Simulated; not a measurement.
# One crystal, many levels of theory: Si2WN4 (MoSi2N4-type monolayer)

Which level of theory is worth its cost for the gap of Si2WN4 (MoSi2N4-type monolayer)?

Program: an electronic-structure code. Level of theory: density functionals, hybrids and G0W0, plane waves, PAW. Results are calculated unless marked as measured.

## Step 1: The structure

The cell holds 7 atoms: 1 W, 4 N and 2 Si. Its edges and angles: a = 2.914 Å, b = 2.914 Å, c = 37.200 Å, α = 90.0°, β = 90.0°, γ = 120.0°. It derives from N4Si2W1. Vacuum lies along c.

The structure was relaxed with PBE. The runs that relaxed it are not among those shown. Spin-orbit coupling is left out unless a step names it. The Coulomb interaction is cut off across the vacuum.

## Step 2: PBE on the 9×9×1 mesh

Levels along a band path, at the cheap level, show where the edges lie and whether the meshes to come will hold them.

This step: DFT, PBE, plane waves, PAW; PAW set soft_1.

The input, input.yaml:

```yaml
crystal:
  lattice:
    - [2.9139583244, 0.0, 0.0]
    - [-1.4569791622, 2.5235619345, 0.0]
    - [0.0, 0.0, 37.2]
  atoms:
    - { symbol: W, position: [0.0, 0.0, 0.5] }
    - { symbol: "N", position: [0.3333333333, 0.6666666667, 0.5337160717] }
    - { symbol: "N", position: [0.3333333333, 0.6666666667, 0.4662839283] }
    - { symbol: Si, position: [0.3333333333, 0.6666666667, 0.5806952339] }
    - { symbol: Si, position: [0.3333333333, 0.6666666667, 0.4193047661] }
    - { symbol: "N", position: [0.6666666667, 0.3333333333, 0.5942480184] }
    - { symbol: "N", position: [0.6666666667, 0.3333333333, 0.4057519816] }
  periodic: [true, true, false]
kpoints:
  mp_grid: { grid: [9, 9, 1] }
  band_path:
    path:
      - [0, 0, 0]
      - [0.5, 0, 0]
      - [0.3333333333333, 0.3333333333333, 0]
      - [0, 0, 0]
    npoints: 10
hamiltonian:
  xc: pbe
  pseudopotentials: { kind: paw, paw: { folder: soft_1 } }
scf:
  occupations: { method: fermi_dirac, width: 0.02 }
  n_extra_bands: 6
output:
  eigenvalues: true
  forces: true
  stress: true
  write_density: true
  write_potential: true
  elf: true
  volumetric_format: npy
```

On the command line:

```
> dft run input.yaml --threads 3 --pin off --max-ram 92160MiB --backend cuda --events-out ev --progress --plain --runs-dir out --devices 1 --max-vram 13GiB
```

Numbers of over 12 decimals in the logs are rounded to 6 here.

Log:

```text
scf.n_extra_bands = 6 over 21 filled bands (N_el = 42.0): the run solves 27 bands
GPUs: using 1 of 1 available (devices: 1).
Engine: dft, x86_64-unknown-linux-gnu
Pseudopotentials: kind: paw
Pseudopotential: W, paw, valence charge 14, recommended cutoff 420 eV (normal), soft_1/W.paw
Pseudopotential: N, paw, valence charge 5, recommended cutoff 420 eV (normal), soft_1/N.paw
Pseudopotential: Si, paw, valence charge 4, recommended cutoff 420 eV (normal), soft_1/Si.paw
Functional definition: PBE
  parameter kappa = 0.804
  parameter beta = 0.066725
  exchange = pbe_x(kappa = kappa, mu = beta*pi^2/3)
  correlation = pbe_c(beta = beta)
device memory: the entry about to start is reckoned to put 2.0 GiB on a device that reports 56.0 GiB free (of which the cap on the GPU budget leaves the run 13.0 GiB)
GPU FFT provider: cuFFT
GPU libraries: cuBLAS 13.8.2, cuFFT 12.4.0, cuSOLVER 12.3.4
Crystal: 7 atoms, lattice volume = 273.552 Å³
Basis set: ecut = 420 eV, 5309 PW (Γ), exchange–correlation on 40×40×500 points (8 copies of the dense FFT grid, shifted against one another)
Bands: 27, of which v1, the nominal top of the filled ones, is band 21 counted from 1 (20 counted from 0)
Symmetry: 12 space group operations
Space group: P-6m2 (ITA 187), of the structure as read, at distance tolerance 6.5e-5 Å
k-points: 12 of 81 (time reversal used)
Non-local potential: W, projectors of the file, l = 0: 3, l = 1: 2, l = 2: 2, l = 3: 1
Non-local potential: N, projectors of the file, l = 0: 2, l = 1: 2, l = 2: 1
Non-local potential: Si, projectors of the file, l = 0: 2, l = 1: 2, l = 2: 1
PAW form: soft (Blöchl's): semilocal exchange-correlation on the pseudo side does not see the compensation charge
PAW one-centre angular grid: W, 590 points (default); XC on 64 Gauss nodes
PAW one-centre angular grid: N, 110 points (default); XC on 64 Gauss nodes
PAW one-centre angular grid: Si, 110 points (default); XC on 64 Gauss nodes
Initial density: superposition of atomic densities (neutral atoms: chi_scale 0, normalization atom)
Initial wavefunctions: pseudopotential atomic-orbital guess
GPU buffer pool allocated for 100000 grid points (all kernels)
GPU transforms: local potential and band sums: pruned to the plane-wave sphere, on 20×20×250
Functional: x = pbe(κ = 0.804, μ = 0.219515), c = pbe(β = 0.066725)
SCF iter   1: F=—  HF=-13207.504449 eV  |F-HF|=—  |Δ(HF+E_count)|=         —  Δρ=9.32e-2  dr2=2.64e1  ethr=3.10e-3  ⟨swp⟩=15.2  Hψ=2991  notcnv=0
preconditioner: auto → Resta (q_TF=auto, 1.996 Å⁻¹)  ε∞=2.0  [insulator: Δε(μ)=2.292 eV  Ē_g=13.297 eV  σ=0.020 eV  W_gap=1.00  n_scr=22 (ndim 8)  ℏωp=13.1 eV  f_vac=0.709  D(μ)=0.00/eV (n_scr^D=0)  ε∞_Penn≈2.0  vacuum switching on, ρ_ref=1.3e-2 e/Å³]
SCF iter   2: F=—  HF=-13201.128676 eV  |F-HF|=—  |Δ(HF+E_count)|=    6.38e0  Δρ=4.38e-2  dr2=6.16e0  ethr=3.10e-3  ⟨swp⟩=5.8  Hψ=1394  notcnv=0  defer=24
SCF iter   3: F=—  HF=-13200.148290 eV  |F-HF|=—  |Δ(HF+E_count)|=   9.80e-1  Δρ=1.71e-2  dr2=6.97e-1  ethr=3.10e-3  ⟨swp⟩=4.8  Hψ=889  notcnv=0  defer=24
SCF iter   4: F=—  HF=-13200.044949 eV  |F-HF|=—  |Δ(HF+E_count)|=   1.03e-1  Δρ=8.04e-3  dr2=9.77e-2  ethr=1.66e-3  ⟨swp⟩=4.8  Hψ=592  notcnv=0  defer=12
SCF iter   5: F=—  HF=-13200.053153 eV  |F-HF|=—  |Δ(HF+E_count)|=   8.20e-3  Δρ=1.71e-3  dr2=1.58e-2  ethr=2.33e-4  ⟨swp⟩=3.8  Hψ=757  notcnv=0  defer=12
SCF iter   6: F=—  HF=-13200.050926 eV  |F-HF|=—  |Δ(HF+E_count)|=   2.23e-3  Δρ=4.88e-4  dr2=1.01e-3  ethr=3.76e-5  ⟨swp⟩=4.9  Hψ=837  notcnv=0  defer=12
SCF iter   7: F=—  HF=-13200.050601 eV  |F-HF|=—  |Δ(HF+E_count)|=   3.25e-4  Δρ=1.55e-4  dr2=1.23e-4  ethr=2.41e-6  ⟨swp⟩=4.0  Hψ=767  notcnv=0  defer=12
SCF iter   8: F=—  HF=-13200.050626 eV  |F-HF|=—  |Δ(HF+E_count)|=   2.56e-5  Δρ=5.76e-5  dr2=8.99e-6  ethr=2.92e-7  ⟨swp⟩=3.4  Hψ=691  notcnv=0  defer=12
SCF iter   9: F=—  HF=-13200.050661 eV  |F-HF|=—  |Δ(HF+E_count)|=   3.51e-5  Δρ=1.94e-5  dr2=1.38e-6  ethr=2.14e-8  ⟨swp⟩=3.2  Hψ=746  notcnv=0  defer=12
SCF iter  10: F=-13200.050661 eV  HF=-13200.050661 eV  |F-HF|=3.17e-9  |Δ(HF+E_count)|=   2.15e-7  Δρ=1.84e-6  dr2=5.28e-9  ethr=2.38e-10  ⟨swp⟩=29.8  Hψ=5017  notcnv=0
SCF 1 converged in 10 iterations: F = -13200.050661 eV  dr2 = 5.28e-9
[...]
device memory: the entry about to start is reckoned to put 2.3 GiB on a device that reports 50.4 GiB free (of which the cap on the GPU budget leaves the run 13.0 GiB)
NSCF: frozen V_eff on 31 k-points, pencils in batches of 32, up to order 120
WARN: The output density's exchange-correlation potential varies sharply where the density is thin. Do not read a vacuum level from v_tot or v_xc, or from such a field of the output density. On a cell that repeats whose density bears no net charge and no dipole along the vacuum's axis use v_es (v_loc + v_h of the components); under efield.dipole_correction with no amplitude use v_es + v_field, which holds any externa [...]
SCF converged after 10 iterations
Free energy (F): -13200.050661 eV
Harris-Foulkes:  -13200.050661 eV  (|F-HF|=3.17e-9)
Internal energy: -13200.050661 eV  (E = F + TS)
E sigma→0 (E₀):  -13200.050661 eV
Fermi energy:    -4.095876 eV
--- Per-component energies (eV) ---
  E_band       = -858.682295
  E_kinetic    = 1034.301614
  E_local      = -146439.286522  (includes V_loc(G=0)·N_el)
  E_nonlocal   = 155.699204
  E_hartree    = 72635.530822
  E_xc         = -622.254325
  E_vxc        = -633.499107  (∫ρ·V_xc dr)
  E_paw        = -10113.680315  (= ΣΔE_a)
  E_vpaw       = -246.971149  (= ΣTr[D̂ρ^β])
  E_aug_tail   = 0.003757  (compensation charges beyond the density's cutoff)
  E_ewald      = 70149.635103
  E_smearing   = -0.000000  (= −TS)
  E_closure    = -0.000000  (closes the sum)
  Σ components = -13200.050661   (vs F -13200.050661, Δ=0.00e0)
--- Forces (eV/Å), atoms counted from 1 ---
  atom   1  W      0.00000000     0.00000000     0.00000000
  atom   2  N     -0.00000000    -0.00000000    -0.00097916
  atom   3  N     -0.00000000    -0.00000000     0.00097916
  atom   4  Si    -0.00000000    -0.00000000    -0.00134499
  atom   5  Si    -0.00000000    -0.00000000     0.00134499
  atom   6  N     -0.00000000     0.00000000     0.00268178
  atom   7  N     -0.00000000     0.00000000    -0.00268178
  max |Σ_I F_I| component: 4.95e-16 eV/Å
--- 2D stress c σ (N/m, compression-positive) ---
        0.022687      -0.000000       0.000000
        0.000000       0.022687       0.000000
        0.000000       0.000000       0.000000
  P = ½ c Tr σ = 0.0227 N/m
--- Band table (eV; the first three rows and the last of 12) ---
  k-point 0: bands = [... 17 lower, -7.8826, -7.8826, -7.7439, -5.1134, -2.2234, -2.2234, -1.5604, -1.5468, ... 2 higher]
  k-point 1: bands = [... 17 lower, -8.1521, -8.1180, -7.5678, -5.3796, -2.4401, -2.2165, -1.7345, -1.2029 (-1.2029°), ... 2 higher]
  k-point 2: bands = [... 17 lower, -8.6335, -8.5108, -7.6583, -6.1475, -2.2532, -2.1161, -1.5333, -0.4653, ... 2 higher]
  k-point 11: bands = [... 17 lower, -8.5114, -7.9058, -7.6158, -5.4169, -3.0645, -0.4997, -0.0416, 0.2027, ... 2 higher]
  ° read free of the cell's end (the report's vacuum.weakly_bound_levels)
```

Elapsed: 7.8 s, on 1 × NVIDIA H100 80GB HBM3 (shared by 6 runs) with 3 threads of AMD EPYC 7R13 (Zen 3), shared host; peak memory 0.99 GiB; 4.8 s of CPU time.

The column dr2 measures how far the density is from self-consistency, as an energy; F and HF (Harris–Foulkes) agree once it is small.

Numbers from this step:

| Item | Value |
| --- | --- |
| filled bands | 21 |
| gap | 2.049 eV |
| valence top at | Γ |
| conduction bottom at | K |
| least direct gap | 2.352 eV |
| cell height | 37.2 Å |
| thickness between outer atoms | 7.012 Å |
| ionisation potential (top face) | 5.113 eV |
| electron affinity (top face) | 3.065 eV |

The gap is indirect, with the least direct gap 0.30 eV higher.

## Step 3: PBE+SOC on the 9×9×1 mesh

The many-body steps leave out spin-orbit coupling, so its effect is taken from a two-component run, with twice the bands.

This step: DFT, PBE with spin-orbit coupling, plane waves, PAW; PAW set soft_1.

input.yaml: that of step 2 with these lines changed.

```diff
@@ -25,6 +25,9 @@
   xc: pbe
-  pseudopotentials: { kind: paw, paw: { folder: soft_1 } }
+  pseudopotentials: { kind: paw_fr, paw: { folder: soft_1 } }
 scf:
-  occupations: { method: fermi_dirac, width: 0.02 }
-  n_extra_bands: 6
+  occupations: { method: fixed }
+  n_extra_bands: 12
+magnetization:
+  noncollinear: true
+  spin_orbit: true
 output:
@@ -33,5 +36 @@
   stress: true
-  write_density: true
-  write_potential: true
-  elf: true
-  volumetric_format: npy
```

Log:

```text
[...]
GPUs: using 1 of 1 available (devices: 1).
[...]
non-collinear run that drives no moment, with spin-orbit: no starting moment large enough to seed its density (crystal.atoms[].spin), no starting occupations that ask for one, no magnetisation constraint and no magnetic field, so the semilocal B_xc is pinned to zero
[...]
GPU FFT provider: cuFFT
GPU libraries: cuBLAS 13.8.2, cuFFT 12.4.0, cuSOLVER 12.3.4
Crystal: 7 atoms, lattice volume = 273.552 Å³
Basis set: ecut = 420 eV, 5309 PW (Γ), exchange–correlation on 40×40×500 points (8 copies of the dense FFT grid, shifted against one another)
Bands: 54, of which v1, the nominal top of the filled ones, is band 42 counted from 1 (41 counted from 0)
Symmetry: 12 space group operations + 12 with time reversal
[...]
k-points: 12 of 81 (time reversal used)
[...]
atom   5  Si    -0.00000000    -0.00000000     0.00470526
  atom   6  N      0.00000000     0.00000000     0.00342316
  atom   7  N      0.00000000     0.00000000    -0.00342316
  max |Σ_I F_I| component: 2.94e-16 eV/Å
--- 2D stress c σ (N/m, compression-positive) ---
       -0.058276       0.000000       0.000000
       -0.000000      -0.058276       0.000000
        0.000000       0.000000       0.000000
  P = ½ c Tr σ = -0.0583 N/m
--- Band table (eV; the first three rows and the last of 12) ---
  k-point 0: bands = [... 38 lower, -7.7467, -7.7467, -5.1127, -5.1127, -2.4098, -2.4098, -2.0558, -2.0558, ... 8 higher]
  k-point 1: bands = [... 38 lower, -7.5709, -7.5709, -5.3759, -5.3759, -2.5360, -2.5360, -2.1473, -2.1473, ... 8 higher]
  k-point 2: bands = [... 38 lower, -7.6569, -7.6569, -6.1363, -6.1363, -2.3744, -2.3744, -2.0342, -2.0342, ... 8 higher]
  k-point 11: bands = [... 38 lower, -7.6496, -7.5590, -5.6113, -5.2080, -3.0805, -3.0705, -0.8166, -0.2050, ... 8 higher]
  ° read free of the cell's end (the report's vacuum.weakly_bound_levels)
[key lines of the parts left out:]
SCF converged after 10 iterations
Magnetization: |M| = 0.0000 μB,  M = (+0.0000, +0.0000, +0.0000) μB
Free energy (F): -13224.669940 eV
Fermi energy:    -5.112683 eV
```

The job ended after 6.5 s (1 × NVIDIA H100 80GB HBM3 (shared by 6 runs) with 3 threads; peak memory 1.3 GiB; 11 s of CPU time).

This step gave:

```yaml
filled_bands: 42
gap: 2.032 eV
valence_top_at: Γ
conduction_bottom_at: K
least_direct_gap: 2.127 eV
cell_height: 37.2 Å
thickness_between_outer_atoms: 7.012 Å
ionisation_potential_top_face: 5.113 eV
electron_affinity_top_face: 3.081 eV
```

The gap stands −0.02 eV against PBE.

## Step 4: HSE06 on the 9×9×1 mesh

HSE06 mixes in a quarter of exact exchange at short range. Exchange couples all pairs of k points, which makes a full band path dear, so levels are read on the mesh and at chosen points.

This step: DFT, HSE06, plane waves, PAW; PAW set soft_1.

input.yaml: that of step 3 with these lines changed.

```diff
@@ -17,20 +17,12 @@
   band_path:
-    path:
-      - [0, 0, 0]
-      - [0.5, 0, 0]
-      - [0.3333333333333, 0.3333333333333, 0]
-      - [0, 0, 0]
-    npoints: 10
+    path: [[0.0, 0.0, 0.0], [0.5, 0.0, 0.0], [0.3333333333, 0.3333333333, 0.0]]
+    npoints: 1
 hamiltonian:
-  xc: pbe
-  pseudopotentials: { kind: paw_fr, paw: { folder: soft_1 } }
+  xc: hse06
+  pseudopotentials: { kind: paw, paw: { folder: soft_1 } }
 scf:
   occupations: { method: fixed }
-  n_extra_bands: 12
-magnetization:
-  noncollinear: true
-  spin_orbit: true
+  n_extra_bands: 6
+  convergence: { dr2_threshold: 1.0e-10 }
 output:
   eigenvalues: true
-  forces: true
-  stress: true
```

Log:

```text
[...]
GPUs: using 1 of 1 available (devices: 1).
[...]
davidson cushion auto → on  (no smearing: the cushion is to keep the highest requested band from converging to the state above it; pin scf.eigensolver.cushion to override)
[...]
GPU FFT provider: cuFFT
GPU libraries: cuBLAS 13.8.2, cuFFT 12.4.0, cuSOLVER 12.3.4
Crystal: 7 atoms, lattice volume = 273.552 Å³
Basis set: ecut = 420 eV, 5309 PW (Γ)
[...]
k-point 0: bands = [... 17 lower, -8.7445, -8.7445, -8.6881, -5.6024, -1.8964, -1.8964, -1.0617, -1.0617, ... 2 higher]
  k-point 1: bands = [... 17 lower, -9.0764, -9.0041, -8.4989, -5.9241, -2.1026, -1.8945, -1.2570, -0.6854, ... 2 higher]
  k-point 2: bands = [... 17 lower, -9.5768, -9.4853, -8.6128, -6.7707, -1.9289, -1.7933, -1.0374, 0.1245, ... 2 higher]
  k-point 11: bands = [... 17 lower, -9.5138, -8.9514, -8.6129, -5.9029, -2.9943, 0.0267, 0.5430, 0.8180, ... 2 higher]
  the weakly bound empty levels are not read free of the cell's end (exact_exchange)
[key lines of the parts left out:]
Free energy (F): -13201.782618 eV
Fermi energy:    -5.602415 eV
```

Run time: 27 s. Hardware: 1 × NVIDIA H100 80GB HBM3 (shared by 6 runs) with 3 threads; peak memory 1.8 GiB; 36 s of CPU time.

This step gave:

| Quantity | Value |
| --- | --- |
| gap | 2.608 eV |
| valence top at | Γ |
| conduction bottom at | K |
| least direct gap | 2.909 eV |
| ionisation potential (top face) | 5.603 eV |
| electron affinity (top face) | 2.994 eV |

The gap stands +0.56 eV against PBE.

## Step 5: PBE0 on the 9×9×1 mesh

PBE0 keeps its quarter of exact exchange at all distances, which suits crystals with ε∞ near 4 best.

This step: DFT, PBE0, plane waves, PAW; PAW set soft_1.

input.yaml: that of step 4 with these lines changed.

```diff
@@ -20,3 +20,3 @@
 hamiltonian:
-  xc: hse06
+  xc: pbe0
   pseudopotentials: { kind: paw, paw: { folder: soft_1 } }
@@ -25,4 +25,7 @@
   n_extra_bands: 6
-  convergence: { dr2_threshold: 1.0e-10 }
 output:
   eigenvalues: true
+  write_density: true
+  write_potential: true
+  elf: true
+  volumetric_format: npy
```

Log:

```text
[...]
GPUs: using 1 of 1 available (devices: 1).
[...]
GPU FFT provider: cuFFT
GPU libraries: cuBLAS 13.8.2, cuFFT 12.4.0, cuSOLVER 12.3.4
Crystal: 7 atoms, lattice volume = 273.552 Å³
Basis set: ecut = 420 eV, 5309 PW (Γ)
Bands: 27, of which v1, the nominal top of the filled ones, is band 21 counted from 1 (20 counted from 0)
Symmetry: 12 space group operations
[...]
k-points: 12 of 81 (time reversal used)
[...]
k-point 0: bands = [... 17 lower, -9.1314, -9.1314, -9.0867, -5.9577, -1.5383, -1.5383, -0.7172, -0.6911, ... 2 higher]
  k-point 1: bands = [... 17 lower, -9.4703, -9.3946, -8.8933, -6.2895, -1.7478, -1.5351, -0.8937, -0.3109, ... 2 higher]
  k-point 2: bands = [... 17 lower, -9.9751, -9.8874, -9.0097, -7.1551, -1.5669, -1.4313, -0.6685, 0.5052, ... 2 higher]
  k-point 11: bands = [... 17 lower, -9.9188, -9.3563, -9.0121, -6.2443, -2.6803, 0.4058, 0.9212, 1.2002, ... 2 higher]
  the weakly bound empty levels are not read free of the cell's end (exact_exchange)
[key lines of the parts left out:]
Free energy (F): -13199.920325 eV
Fermi energy:    -5.957715 eV
```

Elapsed: 26 s, on 1 × NVIDIA H100 80GB HBM3 (shared by 6 runs) with 3 threads; peak memory 1.8 GiB.

Numbers from this step:

- gap: 3.277 eV
- valence top at: Γ
- conduction bottom at: K
- least direct gap: 3.564 eV
- ionisation potential (top face): 5.958 eV
- electron affinity (top face): 2.680 eV

The gap stands +1.23 eV against PBE.

[end of part 1 of 2]

[Paths, hosts, dates, memory and timing lines, banners, echoed tables and standing remarks are left out of the program output.]

[Logs are printed without paths, hosts, clocks, repeated set-up lines and the standing remarks that a program may print on its own settings, such as how far it seeks lower states.]

[Runs of the session that timed out or met a known fault of the program may be left out.]

[Cells called generated may have been cut or substituted from an entry of the Crystallography Open Database or the Materials Project.]

[Hosts, paths, dates, database ids (printed as entryN), source tags and the programs' standing remarks are cut or masked in the printed files.]
